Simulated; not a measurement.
# How strongly the parts of a frame of ionic liquid ethylammonium methanesulfonate on Au(111) from 450 K (112 atoms) bind, part 3 of 3

How much energy holds the two parts of a frame of ionic liquid ethylammonium methanesulfonate on Au(111) from 450 K (112 atoms) together and how much does it hang on the functional?

Kohn-Sham DFT, r2SCAN+D3(BJ), PAW (set soft_2), plane waves.

The cell: 36 Au, 12 C, 4 N, 44 H, 4 S and 12 O. The network of contacts between molecules at the start is that of the classical potential that made the cell. The levels lack spin–orbit coupling. The liquid is relaxed first.

So far. Step 3 (Relaxation): The relaxation converged after 22 steps, 6.65 eV below its start, with a largest force component of 0.10 eV/Å. Step 6 (The upper part alone): The whole (-489603.807 eV) less the lower (-473884.002 eV) and the upper part (-15716.395 eV) leaves -3.410 eV.

## Step 8: Lower part, PBE+D4

Level of this step: Kohn-Sham DFT, PBE+D4, PAW (set soft_2), plane waves.

A part alone at that level.

Contents of input.yaml:

```yaml
crystal:
  lattice:
    - [8.65499, 0.0, 0.0]
    - [0.0, 9.99392, 0.0]
    - [0.0, 0.0, 16.06857]
  atoms:
    [... the 36 atom lines of step 5 ...]
kpoints:
  mp_grid: { grid: [2, 2, 1] }
hamiltonian:
  xc: pbe
  dispersion: d4
scf:
  occupations: { method: fermi_dirac, width: 0.025 }
output:
  forces: true
```

Run with:

```bash
$ dft run input.yaml --threads 4 --pin off --max-ram 15872MiB --backend cpu --events-out ev --progress --plain --runs-dir out
```

Numbers of over 12 decimals in the logs are rounded to 6 here.

Output:

```text
[...]
Crystal: 36 atoms, lattice volume = 1389.888 Å³
Basis set: ecut = 420 eV, 27165 PW (Γ), exchange–correlation on 120×144×216 points (8 copies of the dense FFT grid, shifted against one another)
Bands: 378, of which v1, the nominal top of the filled ones, is band 342 counted from 1 (341 counted from 0)
Symmetry: 1 space group operations
[...]
k-points: 4
[...]
SCF iter   1: F=—  HF=-473385.908653 eV  |F-HF|=—  |Δ(HF+E_count)|=         —  Δρ=2.57e-3  dr2=6.57e-1  ethr=1.77e-3  ⟨swp⟩=6.2  Hψ=5675  notcnv=0  defer=57
[...]
SCF iter  10: F=—  HF=-473385.924457 eV  |F-HF|=—  |Δ(HF+E_count)|=   3.08e-7  Δρ=2.88e-6  dr2=2.75e-7  ethr=1.96e-10  ⟨swp⟩=2.0  Hψ=2212  notcnv=0  defer=95
SCF iter  11: F=-473385.924457 eV  HF=-473385.924457 eV  |F-HF|=2.89e-8  |Δ(HF+E_count)|=   1.52e-8  Δρ=1.40e-6  dr2=6.36e-8  ethr=1.46e-11  ⟨swp⟩=4.2  Hψ=4720  notcnv=0
SCF 1 converged in 11 iterations: F = -473385.924457 eV  dr2 = 6.36e-8
[...]
SCF converged after 11 iterations
Free energy (F): -473385.924457 eV
[...]
Internal energy: -473385.865185 eV  (E = F + TS)
E sigma→0 (E₀):  -473385.894821 eV
Entropy (-TS):   -0.059272 eV (-1.646 meV/atom)
Fermi energy:    6.340214 eV
[...]
Σ components = -473385.924457   (vs F -473385.924457, Δ=0.00e0)
--- Forces (eV/Å), atoms counted from 1 ---
  atom   1  Au    -0.01526270     0.04055607     0.05296650
  atom   2  Au    -0.00197257     0.00350007    -0.00309684
  atom   3  Au     0.01618469    -0.05964826    -0.12505317
  atom   4  Au    -0.01144455     0.05650231    -0.03868030
[...]
atom  36  Au    -0.01201468    -0.00692101     0.10133685
  max |Σ_I F_I| component: 1.46e-4 eV/Å
```

Elapsed: 57 s, on 4 threads of Arm Neoverse V1, shared host; peak memory 7.4 GiB; 3.7 min of CPU time.

## Step 9: Upper part, PBE+D4

A part alone at that level.

Changes to input.yaml since step 8:

```diff
@@ -6,3 +6,3 @@
   atoms:
-    [... the 36 atom lines of step 5 ...]
+    [... the 76 atom lines of step 6 ...]
 kpoints:
```

Output:

```text
[...]
Crystal: 76 atoms, lattice volume = 1389.888 Å³
Basis set: ecut = 420 eV, 27165 PW (Γ), exchange–correlation on 120×144×216 points (8 copies of the dense FFT grid, shifted against one another)
Bands: 180, of which v1, the nominal top of the filled ones, is band 104 counted from 1 (103 counted from 0)
Symmetry: 1 space group operations
[...]
k-points: 4
[...]
SCF iter   1: F=—  HF=-15674.067651 eV  |F-HF|=—  |Δ(HF+E_count)|=         —  Δρ=3.31e-3  dr2=2.35e-1  ethr=1.77e-3  ⟨swp⟩=6.0  Hψ=3513  notcnv=0  defer=203
[...]
SCF iter   9: F=-15674.007203 eV  HF=-15674.007203 eV  |F-HF|=6.03e-9  |Δ(HF+E_count)|=   1.57e-7  Δρ=1.54e-6  dr2=2.36e-8  ethr=4.81e-11  ⟨swp⟩=5.0  Hψ=1774  notcnv=0
SCF 1 converged in 9 iterations: F = -15674.007203 eV  dr2 = 2.36e-8
[...]
SCF converged after 9 iterations
Free energy (F): -15674.007203 eV
[...]
Internal energy: -15674.007203 eV  (E = F + TS)
E sigma→0 (E₀):  -15674.007203 eV
Fermi energy:    -0.400308 eV
[...]
--- Forces (eV/Å), atoms counted from 1 ---
  atom   1  C      0.03723764     0.06131446     0.39278809
  atom   2  C     -0.05423865    -0.07941401    -0.20928291
  atom   3  N     -0.13314242     0.07787293     0.36765574
  atom   4  H     -0.07944412     0.10257571    -0.10471495
  atom   5  H     -0.00860011     0.08058877     0.16230064
  atom   6  H     -0.10157258    -0.17955801    -0.06783134
  atom   7  H      0.11003758     0.18709858     0.01209496
  atom   8  H      0.11403521    -0.14149048     0.08372168
  atom   9  H     -0.14766877     0.26033438    -0.22896438
  atom  10  H      0.50523514    -0.02665965    -0.29566166
  atom  11  H     -0.11716304    -0.29550508    -0.05847836
  atom  12  C      0.05366913    -0.04303036     0.39410334
  atom  13  C      0.21378308     0.15436253    -0.08164737
  atom  14  N     -0.31018981    -0.05075281     0.25234527
[...]
atom  75  H      0.07368546    -0.19945337    -0.04939981
  atom  76  H     -0.18027091     0.08606244    -0.08519220
  max |Σ_I F_I| component: 1.16e-4 eV/Å
```

Wall time 19 s (4 threads); peak memory 4.4 GiB; 72 s of CPU time.

At this level the whole less its parts is -2.729 eV.

## Step 10: Whole cell, r2SCAN+rVV10

The three cells are solved again with another functional, at the same geometry, to see how much of the binding hangs on it.

This step: Kohn-Sham DFT, r2SCAN+rVV10, PAW (set soft_2), plane waves.

Input and log are left out; they have the form of those shown for this kind of step.

Run time: 6.6 min. Hardware: 4 threads of Arm Neoverse V1, shared host; peak memory 11 GiB; 26 min of CPU time.

## Step 11: Lower part, r2SCAN+rVV10

A part alone at that level.

Input and log are left out; they have the form of those shown for this kind of step.

Elapsed: 4.2 min, on 4 threads of Arm Neoverse V1, shared host; peak memory 12 GiB.

## Step 12: Upper part, r2SCAN+rVV10

A part alone at that level.

Input and log are left out; they have the form of those shown for this kind of step.

Run time: 2.2 min. Hardware: 4 threads of Arm Neoverse V1, shared host; peak memory 8.4 GiB; 8.9 min of CPU time.

At this level the whole less its parts is -3.209 eV.

## Step 13: Interaction energy

Whole cell less its two parts, each frozen at the geometry of the whole and solved in the same cell with the same functional, so that energy zeros cancel. The upper part is 'liquid' and the lower part 'solid'. The nearest atoms of the two parts stand 2.40 Å apart. The face is 86.50 Å², and the periodic stack holds two interfaces.

```tsv
functional	interaction energy (eV)	of it, the added dispersion term (eV)	per area (meV/Å²)	per area (J/m²)	per atom of the upper part (meV)
r2SCAN+D3(BJ)	-3.410	-2.511	-19.7	-0.32	-44.9
PBE+D4	-2.729	-3.225	-15.8	-0.25	-35.9
r2SCAN+rVV10	-3.209	-	-18.6	-0.30	-42.2
```

## Step 14: Levels of whole and parts

```tsv
cell	gap (eV)	vacuum level at the upper face, over the highest filled level, or over E_F where no gap is given (eV)	moment (μB)
whole	-	-	no spin
lower part	-	5.03	no spin
upper part	5.29	-	no spin
```

A dash marks a cell without a clear gap, or without a flat potential in the vacuum.

## Step 15: Findings

The parts bind with 19.7 meV/Å² (3.41 eV for the cell) at the level r2SCAN+D3(BJ). The added dispersion term contributes -2.511 eV, the functional itself -0.899 eV. At this one geometry the functionals range from -19.7 (r2SCAN+D3(BJ)) to -15.8 meV/Å² (PBE+D4).

**Limits.** The functionals run at their own default cutoffs. The k-mesh is coarse for these cells; its error cancels only in part between whole and parts. The parts are frozen, so the energy of their deformation isn't counted. The stress is far from hydrostatic: its diagonal is -3.9, -3.7, 0.5 GPa, compression counted positive. The pressure of -2.4 GPa shows the cell to be stretched for this functional.

The DFT runs together took 1.5 h of wall time.

[Logs are printed without paths, hosts, clocks, repeated set-up lines and the standing remarks that a program may print on its own settings, such as how far it seeks lower states.]

[Hosts, paths, dates, database ids (printed as entryN), source tags and the programs' standing remarks are cut or masked in the printed files.]
